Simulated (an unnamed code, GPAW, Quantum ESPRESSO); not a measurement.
# Simulated XPS, UPS and emission spectra of ZnCu2SnS4, part 3 of 9

Wanted: projected DOS of ZnCu2SnS4, weighted into photoemission and X-ray emission spectra, at several levels of theory. Spin–orbit coupling is left out of the bands throughout.

unnamed code, Quantum ESPRESSO 7.5 and GPAW 26.7.0; DFT, LDA, plane-wave PAW, default files, scalar-relativistic (the session's first sound run).

So far, gap on the k-mesh (eV): step 2 (self-consistent run, DOS and bands, LDA) 0.182; step 3 (with a Hubbard U, LDA+U) 0.791.

## 4. With PBEsol

This step: DFT, PBEsol, plane-wave PAW, default files, scalar-relativistic (unnamed code).

The run is repeated with PBEsol on the same cell, to see how much the levels hang on the functional.

The input, input.yaml:

```yaml
crystal:
  lattice:
    - [-2.7171, 2.7171, 5.4248]
    - [2.7171, -2.7171, 5.4248]
    - [2.7171, 2.7171, -5.4248]
  atoms:
    - { symbol: Sn, position: [0.5, 0.5, 0.0] }
    - { symbol: Zn, position: [0.25, 0.75, 0.5] }
    - { symbol: Cu, position: [0.75, 0.25, 0.5] }
    - { symbol: Cu, position: [0.0, 0.0, 0.0] }
    - { symbol: S, position: [0.62799, 0.62839, 0.5128] }
    - { symbol: S, position: [0.88481, 0.37201, 0.0004] }
    - { symbol: S, position: [0.11559, 0.11519, 0.4872] }
    - { symbol: S, position: [0.37161, 0.88441, 0.9996] }
kpoints:
  mp_grid: { grid: [6, 6, 6] }
  band_path:
    path:
      - [[0.0, 0.0, 0.0], [0.0, 0.0, 0.5], [0.25, 0.25, 0.25], [0.0, 0.5, 0.0], [0.0, 0.0, 0.0], [0.5, 0.5, -0.5], [0.312717, 0.687283, -0.312717]]
      - [[-0.312717, 0.312717, 0.312717], [0.0, 0.0, 0.0]]
      - [[0.0, 0.0, 0.5], [-0.125434, 0.125434, 0.5]]
      - [[0.5, 0.5, -0.125434], [0.5, 0.5, -0.5]]
    npoints: 10
scf:
  occupations: { method: fermi_dirac, width: 0.02 }
  n_extra_bands: 20
hamiltonian:
  xc: pbesol
  pseudopotentials: { kind: paw }
output:
  forces: true
  stress: true
  dos:
    projected: true
    de: 0.05
    e_range: [-30, 12]
    nscf_kmesh: { grid: [12, 12, 12] }
  fatbands: true
```

Launch:

```sh
> dft run input.yaml --threads 4 --pin off --max-ram 8192MiB --backend cpu --events-out ev --progress --plain --runs-dir out
```

Numbers of over 12 decimals in the logs are rounded to 6 here.

Output:

```text
[...]
Crystal: 8 atoms, lattice volume = 160.197 Å³
Basis set: ecut = 420 eV, 3083 PW (Γ), exchange–correlation on 90×90×90 points (8 copies of the dense FFT grid, shifted against one another)
Bands: 64, of which v1, the nominal top of the filled ones, is band 44 counted from 1 (43 counted from 0)
Symmetry: 4 space group operations
[...]
k-points: 36 of 216 (time reversal used)
[...]
SCF iter   1: F=—  HF=-25951.561059 eV  |F-HF|=—  |Δ(HF+E_count)|=         —  Δρ=9.03e-3  dr2=9.92e-2  ethr=1.77e-3  ⟨swp⟩=6.3  Hψ=10209  notcnv=0  defer=285
[...]
SCF iter  10: F=-25951.537097 eV  HF=-25951.537097 eV  |F-HF|=1.09e-10  |Δ(HF+E_count)|=   1.72e-7  Δρ=2.60e-6  dr2=1.17e-8  ethr=1.14e-10  ⟨swp⟩=12.4  Hψ=12289  notcnv=0
SCF 1 converged in 10 iterations: F = -25951.537097 eV  dr2 = 1.17e-8
[...]
SCF converged after 10 iterations
Free energy (F): -25951.537097 eV
[...]
Internal energy: -25951.537089 eV  (E = F + TS)
E sigma→0 (E₀):  -25951.537093 eV
Entropy (-TS):   -0.000009 eV (-0.001 meV/atom)
Fermi energy:    8.039616 eV
[...]
--- Forces (eV/Å), atoms counted from 1 ---
  atom   1  Sn    -0.00000000     0.00000000     0.00000000
  atom   2  Zn    -0.00000000    -0.00000000     0.00000000
  atom   3  Cu    -0.00000000     0.00000000     0.00000000
  atom   4  Cu    -0.00000000    -0.00000000     0.00000000
  atom   5  S      0.17182282     0.59790774    -0.21827038
  atom   6  S     -0.59790774     0.17182282     0.21827038
  atom   7  S     -0.17182282    -0.59790774    -0.21827038
  atom   8  S      0.59790774    -0.17182282     0.21827038
  max |Σ_I F_I| component: 5.55e-17 eV/Å
--- Stress (GPa, compression-positive) ---
       -1.632219       0.000000      -0.000000
       -0.000000      -1.632219      -0.000000
       -0.000000      -0.000000      -1.724925
  P = ⅓ Tr σ = -1.6631 GPa (-16.631 kbar)
--- Band table (eV; the first three rows and the last of 36) ---
  k-point 0: bands = [... 40 lower, 6.5283, 7.8438, 7.8438, 7.9243, 8.1536, 9.8572, 10.7570, 11.6642, ... 16 higher]
  k-point 1: bands = [... 40 lower, 6.6787, 7.0468, 7.6137, 7.7838, 9.0035, 10.4230, 11.1754, 11.5412, ... 16 higher]
  k-point 2: bands = [... 40 lower, 6.7834, 6.9576, 7.3074, 7.6244, 9.2094, 10.8398, 10.9967, 11.5648, ... 16 higher]
  k-point 35: bands = [... 40 lower, 6.7930, 6.8781, 7.0900, 7.0900, 9.4069, 9.8947, 9.8947, 10.2904, ... 16 higher]
```

Wall time 28 s (4 threads of AMD EPYC 9B45 (Zen 5), shared host); peak memory 1.5 GiB; 1.8 min of CPU time.

Numbers from this step:

| Quantity | Value |
| --- | --- |
| free energy | -25951.5371 eV |
| Fermi energy | 8.040 eV |
| pressure | -1.663 GPa |
| gap on the k-mesh | 0.2293 eV |
| share of occupied states in no projected shell | 0.0094 of the occupied states in the window |
| gap on the path | 0.2293 eV |
| least direct gap on the path | 0.2293 eV |

Electronic bands along the path, in eV, zero at the valence-band maximum; v1 is the highest filled band, c1 the lowest empty one:

| point | v4 | v3 | v2 | v1 | c1 | c2 | c3 | c4 |
| --- | --- | --- | --- | --- | --- | --- | --- | --- |
| Γ | -1.40 | -0.08 | -0.08 | 0.00 | 0.23 | 1.93 | 2.83 | 3.74 |
| halfway | -1.19 | -1.03 | -0.55 | -0.21 | 1.32 | 2.87 | 3.24 | 3.52 |
| X | -0.78 | -0.66 | -0.48 | -0.41 | 0.79 | 2.24 | 3.10 | 4.11 |
| halfway | -0.77 | -0.70 | -0.51 | -0.49 | 0.93 | 2.46 | 3.05 | 3.81 |
| P | -0.76 | -0.75 | -0.58 | -0.53 | 1.06 | 2.81 | 2.98 | 3.40 |
| halfway | -1.01 | -0.94 | -0.68 | -0.63 | 1.36 | 2.88 | 3.29 | 3.73 |
| N | -1.13 | -1.07 | -1.01 | -0.49 | 1.75 | 3.11 | 3.25 | 4.19 |
| halfway | -1.28 | -0.86 | -0.51 | -0.21 | 1.30 | 2.81 | 2.97 | 3.37 |
| Γ | -1.40 | -0.08 | -0.08 | 0.00 | 0.23 | 1.93 | 2.83 | 3.74 |
| halfway | -1.39 | -0.70 | -0.43 | -0.43 | 1.24 | 2.12 | 2.74 | 2.74 |
| M | -1.13 | -1.05 | -0.83 | -0.83 | 1.48 | 1.97 | 1.97 | 2.37 |
| halfway | -1.15 | -0.98 | -0.84 | -0.71 | 1.55 | 2.08 | 2.39 | 2.89 |
| S | -1.27 | -1.06 | -0.67 | -0.54 | 1.67 | 2.40 | 3.09 | 3.84 |
| jump to S0 | -1.27 | -1.06 | -0.67 | -0.54 | 1.67 | 2.40 | 3.09 | 3.84 |
| halfway | -1.23 | -0.88 | -0.57 | -0.39 | 1.51 | 3.11 | 3.18 | 3.38 |
| Γ | -1.40 | -0.08 | -0.08 | 0.00 | 0.23 | 1.93 | 2.83 | 3.74 |
| jump to X | -0.78 | -0.66 | -0.48 | -0.41 | 0.79 | 2.24 | 3.10 | 4.11 |
| halfway | -0.79 | -0.67 | -0.54 | -0.47 | 0.85 | 2.30 | 3.24 | 4.08 |
| R | -0.81 | -0.71 | -0.65 | -0.58 | 1.02 | 2.45 | 3.52 | 3.85 |
| jump to G | -0.81 | -0.71 | -0.65 | -0.58 | 1.02 | 2.45 | 3.52 | 3.85 |
| halfway | -0.93 | -0.90 | -0.83 | -0.81 | 1.50 | 2.44 | 2.57 | 3.16 |
| M | -1.13 | -1.05 | -0.83 | -0.83 | 1.48 | 1.97 | 1.97 | 2.37 |

Of the projections kept (Sn s, Sn p, Zn s, Zn d, Cu s, Cu d, S s, S p, not projected), the largest for each band there; the rest of the weight can lie on other orbitals:

| point | v4 | v3 | v2 | v1 | c1 | c2 | c3 | c4 |
| --- | --- | --- | --- | --- | --- | --- | --- | --- |
| Γ | Cu d 0.83 | S p 0.51 | S p 0.51 | S p 0.51 | S s 0.27 | Sn p 0.48 | S p 0.29 | Sn p 0.52 |
| X | Cu d 0.63 | Cu d 0.59 | Cu d 0.56 | Cu d 0.53 | S p 0.43 | Zn s 0.28 | Sn p 0.46 | not projected 0.32 |
| P | Cu d 0.59 | Cu d 0.58 | Cu d 0.60 | Cu d 0.57 | S p 0.51 | Zn s 0.38 | Sn p 0.46 | Sn p 0.33 |
| N | Cu d 0.74 | Cu d 0.70 | Cu d 0.70 | Cu d 0.56 | S p 0.55 | Sn p 0.49 | Sn p 0.43 | Sn p 0.40 |
| Γ | Cu d 0.83 | S p 0.51 | S p 0.51 | S p 0.51 | S s 0.27 | Sn p 0.48 | S p 0.29 | Sn p 0.52 |
| M | Cu d 0.59 | Cu d 0.77 | Cu d 0.63 | Cu d 0.63 | S p 0.53 | Sn p 0.47 | Sn p 0.47 | Sn p 0.60 |

Maxima picked by a test of local sharpness, so broad peaks and shoulders can be missing; peaks within 0.45 eV of a curve's cut are left out. Valence peaks, by row:

| photon energy (eV) | binding energy (eV) | height (% of the maximum within 13 eV) | main shell | its share (%) |
| --- | --- | --- | --- | --- |
| 21.2 | 7.076 | 31.22 | Zn 3d | 77.83 |
| 21.2 | 3.726 | 56.21 | S 3p | 69.73 |
| 21.2 | 3.226 | 58.99 | S 3p | 65.91 |
| 21.2 | 1.776 | 100 | Cu 3d | 92.8 |
| 21.2 | 1.376 | 69.77 | Cu 3d | 81.76 |
| 21.2 | 0.9759 | 56.6 | Cu 3d | 72.39 |
| 21.2 | 0.5259 | 46.86 | Cu 3d | 60.03 |
| 150 | 7.076 | 64.17 | Zn 3d | 97.44 |
| 150 | 3.676 | 24.52 | Cu 3d | 67.39 |
| 150 | 3.226 | 28.81 | Cu 3d | 66.86 |
| 150 | 1.776 | 100 | Cu 3d | 98.35 |
| 150 | 1.376 | 63.06 | Cu 3d | 95.86 |
| 250 | 22.18 | 11.25 | Sn 4d | 99.11 |
| 250 | 13.23 | 4.171 | S 3s | 70.03 |
| 250 | 7.076 | 67.98 | Zn 3d | 97.43 |
| 250 | 3.676 | 24.79 | Cu 3d | 66.57 |
| 250 | 3.226 | 29.16 | Cu 3d | 65.98 |
| 250 | 1.776 | 100 | Cu 3d | 98.23 |
| 250 | 1.376 | 63.14 | Cu 3d | 95.63 |
| 1487 | 22.18 | 97.32 | Sn 4d | 99.7 |
| 1487 | 13.23 | 23.4 | S 3s | 82.36 |
| 1487 | 7.076 | 76.27 | Zn 3d | 93.47 |
| 1487 | 3.676 | 32.75 | Cu 3d | 48.9 |
| 1487 | 3.226 | 36.84 | Cu 3d | 50.69 |
| 1487 | 1.776 | 100 | Cu 3d | 95.32 |
| 1487 | 1.376 | 65.73 | Cu 3d | 89.14 |
| 1487 | 0.5759 | 37.21 | Cu 3d | 79.09 |
| 9252 | 22.18 | 141.2 | Sn 4d | 99.19 |
| 9252 | 13.23 | 113.5 | S 3s | 84.55 |
| 9252 | 8.026 | 49.61 | Sn 5s | 68.29 |
| 9252 | 7.076 | 49.83 | Zn 3d | 57.27 |
| 9252 | 5.826 | 31.8 | Zn 4s | 29.63 |
| 9252 | 4.226 | 33.97 | S 3p | 29.55 |
| 9252 | 3.226 | 31.11 | S 3p | 41.7 |
| 9252 | 1.776 | 52.41 | Cu 3d | 68.32 |
| 9252 | 1.376 | 43.12 | Cu 3d | 51.05 |
| 9252 | 0.9759 | 35.67 | Cu 3d | 44.33 |

Spectra as before, but with a recipe of its own (widths, and in some runs the light), which changes peak heights and what is resolved: Gaussian 0.1 eV, Lorentzian 0.1 eV plus 0.08 times the binding energy, unpolarised light, analyser at 45°, Fermi edge at 300 K; some photon energies differ too.

Side by side:

| quantity | this run | base run | difference |
| --- | --- | --- | --- |
| gap on the path (eV) | 0.2293 | 0.1823 | 0.0470 |
| least direct gap on the path (eV) | 0.2293 | 0.1823 | 0.0470 |
| gap on the k-mesh (eV) | 0.22933 | 0.18227 | 0.0471 |

One result that differs is the gap on the k-mesh, 0.229 eV against 0.182 eV.

(Continued in part 4 of 9.)

[Logs are printed without paths, hosts, clocks, repeated set-up lines and the standing remarks that a program may print on its own settings, such as how far it seeks lower states.]

[Hosts, paths, dates, database ids (printed as entryN), source tags and the programs' standing remarks are cut or masked in the printed files.]

[Maps of the electrostatic potential energy from the unnamed code leave out the sawtooth potential of an applied field or a dipole correction, so their vacuum need not be flat; work functions include it.]

[Peak lists hold at most the 14 tallest peaks of each spectrum; further lines can be left out.]
